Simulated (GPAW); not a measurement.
# STM contrast on alpha-In2Te3 ferroelectric layer monolayer

Wanted: filled- and empty-state images of alpha-In2Te3 ferroelectric layer monolayer, with its work function.

Main program and level: GPAW 26.7.0; GPAW, PAW setups; layer in a repeated cell with vacuum, relaxation of atoms and in-plane cell, in the first sound run; inputs show where later runs differ.

**1. The starting structure**

The cell holds 5 atoms: 3 Te and 2 In. Its edges and angles: a = 4.400 Å, b = 4.400 Å, c = 21.352 Å, α = 90.0°, β = 90.0°, γ = 120.0°. Vacuum lies along c.

**2. Relaxation**

Forces are removed first; all later runs use this geometry.

File run.py:

```python
import json
import numpy as np
from ase import Atoms
from ase.filters import FrechetCellFilter
from ase.optimize import BFGS
from gpaw import GPAW, PW

slab = Atoms(
    ['Te', 'In', 'Te', 'In', 'Te'],
    positions=[
        [0.00000, 0.00000, 7.00000],
        [-0.00000, 2.54034, 8.43981],
        [-0.00000, 2.54034, 11.23981],
        [2.20000, 1.27017, 13.10238],
        [0.00000, 0.00000, 14.35238]],
    cell=[[4.4, 0.0, 0.0], [-2.2, 3.81051, 0.0], [0.0, 0.0, 21.3524]],
    pbc=[True, True, True])

slab.calc = GPAW(mode=PW(600), xc='PBE', kpts={'size': (9, 9, 1), 'gamma': True},
                 occupations={'name': 'fermi-dirac', 'width': 0.05}, nbands='160%',
                 convergence={'density': 1e-05}, maxiter=200,
                 symmetry={'tolerance': 1e-3}, txt='slab.txt')
result = {}
# The in-plane cell is free; stress needs a cell that repeats along all three vectors
path = []
opt = BFGS(FrechetCellFilter(slab, mask=[1, 1, 0, 0, 0, 1]), maxstep=0.2)
opt.attach(lambda: path.append((slab.get_potential_energy(), slab.positions.tolist(), slab.get_forces().tolist())))
result['relaxed'] = bool(opt.run(fmax=0.02, steps=45))
result['path'] = path
result['cell'] = slab.cell.tolist()
print('in-plane lattice', slab.cell.cellpar().round(4)[[0, 1, 5]])
energy = slab.get_potential_energy()
fermi = slab.calc.get_fermi_level()
v = slab.calc.get_electrostatic_potential().mean((0, 1)) - fermi
n = slab.calc.get_pseudo_density().mean((0, 1))
L = slab.cell[2, 2]
z = np.arange(len(v)) * L / len(v)
low, high = slab.positions[:, 2].min(), slab.positions[:, 2].max()
below, above = np.interp([low - 4.8, high + 4.8], z, v)
slopes = [np.interp(x, z, np.gradient(v, z)) for x in (low - 4.8, high + 4.8)]
eps = np.array([[slab.calc.get_eigenvalues(k, s) for k in range(len(slab.calc.get_ibz_k_points()))]
                for s in range(slab.calc.get_number_of_spins())]) - fermi
top, bottom = eps[eps < 0].max(), eps[eps > 0].min()
dipole = slab.get_dipole_moment()[2]
print(f'energy {energy:.4f} eV, Fermi level {fermi:.4f} eV, dipole {dipole:.5f} e A')
print(f'potential 4.8 A off the faces, from the Fermi level: lower {below:.4f} eV, upper {above:.4f} eV')
print(f'slope of the potential there: lower {slopes[0]:.5f}, upper {slopes[1]:.5f} eV/A')
print(f'nearest levels on the mesh: {top:.4f} and {bottom:.4f} eV')
print('magnetic moment', round(slab.get_magnetic_moment(), 3))
result.update(energy=energy, fermi=fermi, dipole=dipole, below=below, above=above, slopes=slopes, edges=[top, bottom],
              z=z.tolist(), v=v.tolist(), n=n.tolist(), positions=slab.positions.tolist(),
              forces=slab.get_forces(apply_constraint=False).tolist(), moments=slab.get_magnetic_moments().tolist())
json.dump(result, open('result.json', 'w'))
```

Command:

```bash
$ OMP_NUM_THREADS=1 OPENBLAS_NUM_THREADS=1 python run.py
```

The program printed:

```text
Step          Energy          fmax
BFGS:    0      -16.408902        1.074203
BFGS:    1      -16.442738        0.923212
BFGS:    2      -16.541888        0.154366
BFGS:    3      -16.542768        0.137529
BFGS:    4      -16.546744        0.047508
BFGS:    5      -16.546819        0.041098
BFGS:    6      -16.547152        0.029572
BFGS:    7      -16.547206        0.018027
in-plane lattice [  4.3893   4.3893 120.    ]
energy -16.5472 eV, Fermi level -0.0979 eV, dipole -0.14346 e A
potential 4.8 A off the faces, from the Fermi level: lower 4.5751 eV, upper 4.8919 eV
slope of the potential there: lower -0.07251, upper -0.07226 eV/A
nearest levels on the mesh: -0.3923 and 0.2699 eV
magnetic moment 0.0
```

Elapsed: 12 min, on 1 thread of Arm Neoverse V1, shared host; peak memory 0.53 GiB.

This step gave:

```yaml
dipole_along_the_normal: -0.1435 e·Å
levels_nearest_the_fermi_level_on_the_mesh: -0.3923, 0.2699 eV from the Fermi level
```

The electrostatic potential energy of an electron (without an applied field's), less the Fermi level, planar mean oscillates, so the rows of the table below give means over windows of 1 Å about each position, cut where the curve ends. Its maxima inside the range that stand out by 2 % of the span (Å: eV): 7.8: -6.76, 9.8: 2.62, 12.1: -1.67, 13.7: -4.70. Its minima: 7.1: -13.3, 8.4: -10.9, 11.2: -11.6, 13.0: -10.1, 14.4: -12.2.

Table of electrostatic potential energy of an electron (without an applied field's), less the Fermi level, planar mean by z; means over each step:

```tsv
z (Å)	electrostatic potential energy of an electron (without an applied field's), less the Fermi level, planar mean (eV)
0	4.72
1	4.67
2	4.59
3	4.52
4	4.44
5	4.19
6	1.43
7	-10.2
8	-8.58
9	-3.69
10	1.75
11	-8.07
12	-3.52
13	-8.02
14	-7.93
15	-3.90
16	4.29
17	5.00
18	4.98
19	4.91
20	4.84
21	4.77
```

The pseudo valence density, planar mean oscillates, so the rows of the table below give means over windows of 1 Å about each position, cut where the curve ends. Its maxima inside the range that stand out by 2 % of the span (Å: e/Å³): 6.5: 0.197, 8.4: 0.834, 10.8: 0.193, 11.8: 0.241, 13.0: 0.844, 15.0: 0.196. Its minima: 7.0: 0.0925, 9.7: 0.0749, 11.1: 0.0882, 12.1: 0.217, 14.5: 0.0874.

Pseudo valence density, planar mean against z; means over each step:

z (Å), pseudo valence density, planar mean (e/Å³) and a bar:
```
        3      0.000 
        4      0.001 
        5      0.008 
        6      0.096 #####
        7      0.163 ########
        8      0.520 #########################
        9      0.322 ################
       10      0.105 #####
       11      0.147 #######
       12      0.238 ############
       13      0.613 ##############################
       14      0.238 ############
       15      0.150 #######
       16      0.034 ##
       17      0.002 
       18      0.000 
       19      0.000
```

The relaxation lowered the energy of the cell by 0.138 eV (energies extrapolated to zero smearing; the optimiser's log prints free energies). The largest force left on a free atom is 0.018 eV/Å.

**3. The slab's potential**

The work function is the vacuum plateau of the electrostatic potential less the Fermi level; a dipole layer lets the two faces have plateaus of their own.

This step: GPAW, PAW setups; slab in vacuum (GPAW 26.7.0).

File run.py:

```python
import json
import numpy as np
from ase import Atoms
from ase.dft.stm import STM
from gpaw import GPAW, PW

slab = Atoms(
    ['Te', 'In', 'Te', 'In', 'Te'],
    positions=[
        [-0.00000, -0.00000, 7.00000],
        [-0.00000, 2.53417, 8.36187],
        [-0.00000, 2.53417, 11.11619],
        [2.19466, 1.26708, 12.91231],
        [-0.00000, 0.00000, 14.37796]],
    cell=[[4.38931, -0.0, 0.0], [-2.19466, 3.80125, 0.0], [0.0, 0.0, 21.378]],
    pbc=[True, True, False])

slab.calc = GPAW(mode=PW(400), xc='PBE', kpts={'size': (9, 9, 1), 'gamma': True},
                 occupations={'name': 'fermi-dirac', 'width': 0.05}, nbands='160%',
                 convergence={'density': 1e-05}, maxiter=200,
                 poissonsolver={'dipolelayer': 'xy'},
                 symmetry={'tolerance': 1e-3}, txt='slab.txt')
result = {}
energy = slab.get_potential_energy()
fermi = slab.calc.get_fermi_level()
v = slab.calc.get_electrostatic_potential().mean((0, 1)) - fermi
n = slab.calc.get_pseudo_density().mean((0, 1))
L = slab.cell[2, 2]
z = np.arange(len(v)) * L / len(v)
low, high = slab.positions[:, 2].min(), slab.positions[:, 2].max()
below, above = np.interp([low - 4.8, high + 4.8], z, v)
slopes = [np.interp(x, z, np.gradient(v, z)) for x in (low - 4.8, high + 4.8)]
eps = np.array([[slab.calc.get_eigenvalues(k, s) for k in range(len(slab.calc.get_ibz_k_points()))]
                for s in range(slab.calc.get_number_of_spins())]) - fermi
top, bottom = eps[eps < 0].max(), eps[eps > 0].min()
dipole = slab.get_dipole_moment()[2]
print(f'energy {energy:.4f} eV, Fermi level {fermi:.4f} eV, dipole {dipole:.5f} e A')
print(f'potential 4.8 A off the faces, from the Fermi level: lower {below:.4f} eV, upper {above:.4f} eV')
print(f'slope of the potential there: lower {slopes[0]:.5f}, upper {slopes[1]:.5f} eV/A')
print(f'nearest levels on the mesh: {top:.4f} and {bottom:.4f} eV')
print('magnetic moment', round(slab.get_magnetic_moment(), 3))
result.update(energy=energy, fermi=fermi, dipole=dipole, below=below, above=above, slopes=slopes, edges=[top, bottom],
              z=z.tolist(), v=v.tolist(), n=n.tolist(), positions=slab.positions.tolist(),
              forces=slab.get_forces(apply_constraint=False).tolist(), moments=slab.get_magnetic_moments().tolist())

# Images need the states of the whole zone, up to time reversal
slab.calc = slab.calc.fixed_density(symmetry={'point_group': False}, txt='states.txt', nbands='250%',
                                    convergence={'bands': 'CBM+1.8'})
stm = STM(slab)
result['stm'] = []
for bias in [-2.0, -1.0, 1.5]:
    height = high + 3.0
    current = stm.get_averaged_current(bias, height)
    x, y, h = stm.scan(bias, current)
    i, f = divmod(height / L * stm.ldos.shape[2], 1)
    I = abs((1 - f) * stm.ldos[:, :, int(i)] + f * stm.ldos[:, :, int(i) + 1])
    print(f'bias {bias} V: mean current at 3.0 A {current:.4e}, corrugation {np.ptp(h):.4f} A')
    result['stm'].append(dict(bias=bias, current=current, h=(h - high).tolist(), I=I.tolist()))
json.dump(result, open('result.json', 'w'))
```

The program printed:

```text
energy -16.2237 eV, Fermi level -0.1029 eV, dipole -0.07923 e A
potential 4.8 A off the faces, from the Fermi level: lower 4.3082 eV, upper 5.1579 eV
slope of the potential there: lower -0.00014, upper 0.00017 eV/A
nearest levels on the mesh: -0.3830 and 0.2593 eV
magnetic moment 0.0
bias -2.0 V: mean current at 3.0 A 1.9614e-04, corrugation 0.8016 A
bias -1.0 V: mean current at 3.0 A 7.0924e-05, corrugation 0.8014 A
bias 1.5 V: mean current at 3.0 A 1.1045e-04, corrugation 0.5259 A
```

Run time: 5.2 min. Hardware: 1 thread; peak memory 0.6 GiB.

This step gave:

* dipole along the normal: -0.07923 e·Å
* levels nearest the Fermi level on the mesh: -0.3830, 0.2593 eV from the Fermi level
* upper work function: 5.158 eV
* lower work function: 4.308 eV
* corrugation -2: 0.8016 Å
* corrugation -1: 0.8014 Å
* corrugation 1.5: 0.5259 Å
* upper ionisation energy: 5.541 eV

Electrostatic potential energy of an electron (without an applied field's), less the Fermi level, planar mean against z:

```tsv
z (Å)	electrostatic potential energy of an electron (without an applied field's), less the Fermi level, planar mean (eV)
0.0	4.73
0.5	4.31
1.0	4.31
1.5	4.31
2.0	4.31
2.5	4.31
3.0	4.31
3.5	4.31
4.0	4.30
4.5	4.26
5.0	4.13
5.5	3.61
6.0	1.58
6.5	-5.08
7.0	-13.1
7.5	-8.12
8.0	-8.42
8.5	-9.86
9.0	-2.03
9.5	2.07
10.0	2.25
10.5	-2.26
11.0	-11.0
11.5	-7.05
12.0	-1.73
12.5	-5.59
13.0	-9.87
13.5	-5.02
14.0	-8.33
14.5	-11.2
15.0	-1.94
15.5	3.21
16.0	4.66
16.5	5.03
17.0	5.13
17.5	5.15
18.0	5.16
18.5	5.16
19.0	5.16
19.5	5.16
20.0	5.16
20.5	5.16
21.0	5.12
```

The pseudo valence density, planar mean oscillates, so the rows of the table below give means over windows of 2.14 Å about each position, cut where the curve ends. Its maxima inside the range that stand out by 2 % of the span (Å: e/Å³): 6.4: 0.197, 8.3: 0.845, 10.7: 0.193, 11.8: 0.237, 12.8: 0.807, 15.0: 0.195. Its minima: 7.1: 0.100, 9.6: 0.0746, 11.1: 0.0805, 12.0: 0.218, 14.3: 0.0932.

The pseudo valence density, planar mean by z; means over each step:

```tsv
z (Å)	pseudo valence density, planar mean (e/Å³)
1.07	0
3.21	1.7e-4
5.35	0.0486
7.49	0.365
9.63	0.179
11.77	0.266
13.91	0.328
16.05	0.0463
18.19	1.7e-4
20.33	0
```

Tip height over the top atom over a1 and a2. Sample bias -2 V, constant current at the mean current 3.0 Å over the top atom.

Ten even steps from '0' (2.52 Å) to '9' (3.32 Å):
```
999887643222346788999
998876543223456788999
988765432223456788999
887654321123456788888
776543211123456778888
665432100123456677777
544321000123445666666
433211001123344555554
322211111222334444443
222222222222223333322
223333333222222222222
334444443322111111122
445555544322100001223
566666654432100012344
677777665432100123456
788887765432101234567
888888765432112345678
999988765432123456788
999988765422224567889
999988764322234678899
999987654322345678999
```
Columns: a1 from 0 to 0.952; rows upwards: a2 from 0 to 0.952.

Local density of states summed over the bias window over a1 and a2. Sample bias -2 V, constant height 3.0 Å over the top atom.

Ten even steps from '0' (0.74 × 1e-4 arbitrary) to '9' (5.14 × 1e-4 arbitrary):
```
998654211000112456899
887543210000123457889
765432110001123456788
654321100001123456676
443211000001123445555
322110000001122344444
211100000001112233332
110000000000111222221
100000000000111111111
000000000000000111000
000111110000000000000
111111111100000000000
112222211100000000001
223333221100000000011
344444322110000001122
455554432110000011234
667665432110000112345
788765432100000123456
898875432100001234578
999865421100011245689
998764321100112346789
```
Columns: a1 from 0 to 0.952; rows upwards: a2 from 0 to 0.952.

Tip height over the top atom over a1 and a2. Sample bias -1 V, constant current at the mean current 3.0 Å over the top atom.

Ten even steps from '_' (2.52 Å) to '@' (3.32 Å):
```
@@@@@@%%%%##**==--::::::--==**##%%%%@@@@@@
@@@@@@%%##**++==::::::::==++**##%%@@@@@@@@
@@%%%%##**++==--::..::--==++**##%%%%@@@@@@
%%%%##**++==--::....::--==++**##%%%%%%%%%%
####**++==--::..__..::--==++**####%%%%%%%%
****++==--::..____..::--==++****##########
++====--::..______..::--====++************
==--::::..________..::::--====++++++++++==
--::::..............::::----============--
::::::::::::::::::::::::::::----------::::
::::::----------::::::::::::::::::::::::::
----============----::::..............::::
====++++++++++====--::::..________..::::--
++************++====--::..______..::--====
**##########****++==--::..____..::--==++**
##%%%%%%%%####**++==--::..__..::--==++**##
%%%%@@%%%%%%##**++==--::....::--==++**##%%
@@@@@@@@%%%%##**++==--::..::--==++**##%%%%
@@@@@@@@%%%%##**++==::::::::==++**##%%%%@@
@@@@@@@@%%%%##**==--::::::--==**##%%%%@@@@
@@@@@@@@%%##**++==--::::--==++**##%%@@@@@@
```
Columns: a1 from 0 to 0.952; rows upwards: a2 from 0 to 0.952.

Local density of states summed over the bias window over a1 and a2. Sample bias -1 V, constant height 3.0 Å over the top atom.

Values in units of 1e-4 arbitrary, 12 rows by 16 columns, each cell a mean:
```
1.7 1.6 1.4 1.1 0.8 0.6 0.4 0.4 0.4 0.5 0.7 0.9 1.2 1.4 1.7 1.8
1.4 1.3 1.0 0.8 0.6 0.4 0.4 0.3 0.4 0.5 0.7 0.9 1.2 1.4 1.5 1.6
1.1 0.9 0.7 0.5 0.4 0.3 0.3 0.3 0.4 0.5 0.7 0.9 1.1 1.2 1.2 1.2
0.7 0.6 0.5 0.4 0.3 0.3 0.3 0.3 0.4 0.5 0.6 0.8 0.8 0.9 0.9 0.8
0.5 0.4 0.4 0.3 0.3 0.3 0.3 0.3 0.4 0.4 0.5 0.6 0.6 0.6 0.6 0.5
0.4 0.4 0.4 0.4 0.4 0.4 0.4 0.4 0.4 0.4 0.4 0.4 0.4 0.4 0.4 0.4
0.4 0.5 0.5 0.5 0.5 0.5 0.5 0.4 0.4 0.3 0.3 0.3 0.3 0.3 0.3 0.4
0.6 0.7 0.7 0.8 0.7 0.7 0.6 0.5 0.4 0.3 0.3 0.3 0.3 0.3 0.4 0.5
1.0 1.1 1.1 1.1 1.0 0.8 0.6 0.5 0.4 0.3 0.3 0.3 0.4 0.5 0.6 0.8
1.3 1.4 1.4 1.3 1.1 0.9 0.7 0.5 0.4 0.3 0.3 0.4 0.5 0.7 1.0 1.2
1.7 1.7 1.6 1.4 1.1 0.9 0.6 0.5 0.4 0.4 0.4 0.6 0.8 1.0 1.3 1.5
1.8 1.8 1.6 1.3 1.0 0.8 0.5 0.4 0.4 0.4 0.5 0.7 1.0 1.3 1.6 1.8
```
Columns: a1 from 0 to 0.952; rows upwards: a2 from 0 to 0.952.

Tip height over the top atom over a1 and a2. Sample bias 1.5 V, constant current at the mean current 3.0 Å over the top atom.

Values in Å, 12 rows by 16 columns, each cell a mean:
```
3.23 3.20 3.16 3.11 3.04 2.96 2.89 2.85 2.86 2.91 2.99 3.07 3.12 3.18 3.21 3.23
3.18 3.15 3.10 3.04 2.96 2.89 2.84 2.84 2.87 2.93 3.01 3.08 3.13 3.17 3.19 3.19
3.11 3.07 3.02 2.94 2.88 2.83 2.81 2.83 2.88 2.94 3.01 3.07 3.11 3.13 3.14 3.13
3.01 2.96 2.91 2.86 2.81 2.78 2.79 2.82 2.87 2.92 2.98 3.02 3.05 3.07 3.06 3.05
2.90 2.87 2.85 2.82 2.80 2.80 2.81 2.83 2.86 2.89 2.92 2.94 2.95 2.96 2.95 2.93
2.85 2.85 2.85 2.86 2.86 2.85 2.85 2.85 2.85 2.85 2.85 2.86 2.86 2.86 2.86 2.86
2.88 2.91 2.92 2.93 2.93 2.92 2.90 2.87 2.84 2.81 2.79 2.77 2.78 2.80 2.82 2.85
2.97 3.00 3.03 3.03 3.02 2.98 2.94 2.89 2.83 2.78 2.74 2.73 2.76 2.81 2.87 2.91
3.08 3.11 3.12 3.11 3.08 3.04 2.97 2.90 2.83 2.77 2.74 2.77 2.83 2.91 2.97 3.03
3.16 3.17 3.17 3.14 3.11 3.06 2.98 2.90 2.84 2.79 2.80 2.85 2.92 3.01 3.08 3.12
3.22 3.22 3.20 3.16 3.11 3.06 2.97 2.89 2.84 2.83 2.87 2.93 3.02 3.10 3.15 3.19
3.24 3.23 3.20 3.15 3.09 3.02 2.93 2.87 2.85 2.87 2.93 3.01 3.09 3.15 3.20 3.23
```
Columns: a1 from 0 to 0.952; rows upwards: a2 from 0 to 0.952.

Local density of states summed over the bias window over a1 and a2. Sample bias 1.5 V, constant height 3.0 Å over the top atom.

Ten even steps from '_' (0.66 × 1e-4 arbitrary) to '@' (2.03 × 1e-4 arbitrary):
```
@@@@%%##**==--::..........::--==**##%%@@@@
@@%%##**++==::::........::::==++**##%%@@@@
%%##**++==--::....__....::--==++**##%%%%%%
****++==--::....____....::--==++****######
++====--::....______....::--====++********
==--::::....________....::::--====++++++==
--::::....__________....::::------====----
::......____________......::::::::--::::::
......______________............::::......
..........................................
......................____________________
....::::::::::::......__________________..
::::::------::::::....________________....
----========----::....______________....::
====++++++====--::....____________....::--
++********++==--::::..__________..::::--==
**######****++==--::..________..::--==++**
%%%%%%%%##**++==::....______....::==++**##
@@@@@@%%##**++--::....____....::--++**##%%
@@@@@@%%##**==--::....__....::--==**##%%@@
@@@@@@%%**++==--::........::--==++**%%@@@@
```
Columns: a1 from 0 to 0.952; rows upwards: a2 from 0 to 0.952.

The layer is gapped, so the Fermi level lies somewhere inside the gap, set by smearing and numerics, and these work functions are no property of the material; the band edges below the vacuum level are. The potential is flat to 1.7e-4 eV/Å where it is read, so the vacuum is wide enough.

**4. Results**

```json
{
  "work function, upper and lower face (Fermi level placed in the gap by the smearing)": "5.158 and 4.308 eV",
  "ionisation energy from the upper face (highest filled level on the mesh)": "5.54 eV",
  "electron affinity from the upper face (lowest empty Kohn-Sham level on the mesh)": "4.90 eV",
  "dipole along the normal": "-0.0792 e Å",
  "corrugation at -2 V": "0.802 Å",
  "corrugation at -1 V": "0.801 Å",
  "corrugation at 1.5 V": "0.526 Å"
}
```

**Reading.** The corrugation at constant current is largest at -2 V, where the tip height varies by 0.80 Å over the cell. Negative sample bias images filled states, positive bias empty ones. The two faces differ by 0.85 eV, the step that the slab's dipole makes (e p/(ε0 A) gives 0.86 eV), so the dipole layer is needed. The levels nearest the Fermi level on the mesh lie 0.642 eV apart, so the slab is gapped there: the smearing puts the Fermi level inside the gap, and from either face the ionisation energy is the work function plus 0.38 eV. Both are Kohn-Sham levels on the mesh, and semilocal gaps are too small, so the affinity tends to come out too large and the ionisation energy too small. The images are of Tersoff-Hamann type: an s-wave tip, no tip-sample forces, heights closer than in a microscope. With elements this heavy, spin-orbit coupling can move band edges by tenths of an eV. The relaxation of atoms and cell ran in a fully periodic cell without the dipole layer, so the atoms of this polar layer felt a small spurious field. Biases count from a Fermi level whose place in the gap is arbitrary, so only their reach past the band edges has a meaning. The layer's cell and atoms come from the relaxation; spin-orbit coupling and temperature are left out.

[Logs are printed without paths, hosts, clocks, repeated set-up lines and the standing remarks that a program may print on its own settings, such as how far it seeks lower states.]

[Hosts, paths, dates, database ids (printed as entryN), source tags and the programs' standing remarks are cut or masked in the printed files.]
